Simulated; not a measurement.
# Calculated records

```
! title: NbSi: relaxing a made-up structure
! method: DFT, PBE, plane-wave PAW, files of the set soft_1, scalar-relativistic, no spin, cell and ions relaxed at zero pressure; PAW set soft_1
! program: unnamed code
! settings: cutoff 420 eV, 10×10×5 k-mesh, Fermi-Dirac occupations, smearing width 0.05 eV, PAW set soft 1
! cost: 1 run, 2 s in all on 4 threads of Arm Neoverse V2, shared host (the runs of this entry)
! notes: The runs have no spin, and magnetism wasn’t tested.
! space group, relaxed: P4/mmm
! conventional cell: a = 2.685, b = 2.685, c = 5.139 Å; α = 90.0°, β = 90.0°, γ = 90.0°
! volume per atom: 18.53 Å³ (guess 18.22)
CELL_PARAMETERS angstrom
2.68541 0.00000 0.00000
0.00000 2.68541 0.00000
0.00000 0.00000 5.13935
ATOMIC_POSITIONS crystal
Nb 0.00000 0.00000 0.50000
Si 0.00000 0.00000 0.00000
```

```
! title: NbSi, from a guessed structure to a relaxed one
! method: DFT, PBE, plane-wave PAW, files of the set soft_1, scalar-relativistic, no spin, cell and ions relaxed at zero pressure; PAW set soft_1
! program: unnamed code
! settings: cutoff 420 eV, 8×8×8 k-mesh, Fermi-Dirac occupations, smearing width 0.05 eV, PAW set soft 1
! cost: 1 run, 1.7 s in all on 4 threads of Arm Neoverse V2, shared host (the runs of this entry)
! notes: The runs have no spin, and magnetism wasn’t tested.
! space group, relaxed: F-43m
! conventional cell: a = 5.763, b = 5.763, c = 5.763 Å; α = 90.0°, β = 90.0°, γ = 90.0°
! volume per atom: 23.93 Å³ (guess 23.52)
CELL_PARAMETERS angstrom
0.00000 2.88168 2.88168
2.88168 0.00000 2.88168
2.88168 2.88168 0.00000
ATOMIC_POSITIONS crystal
Nb 0.00000 0.00000 0.00000
Si 0.75000 0.75000 0.75000
```

[Logs are printed without paths, hosts, clocks, repeated set-up lines and the standing remarks that a program may print on its own settings, such as how far it seeks lower states.]

[Hosts, paths, dates, database ids (printed as entryN), source tags and the programs' standing remarks are cut or masked in the printed files.]
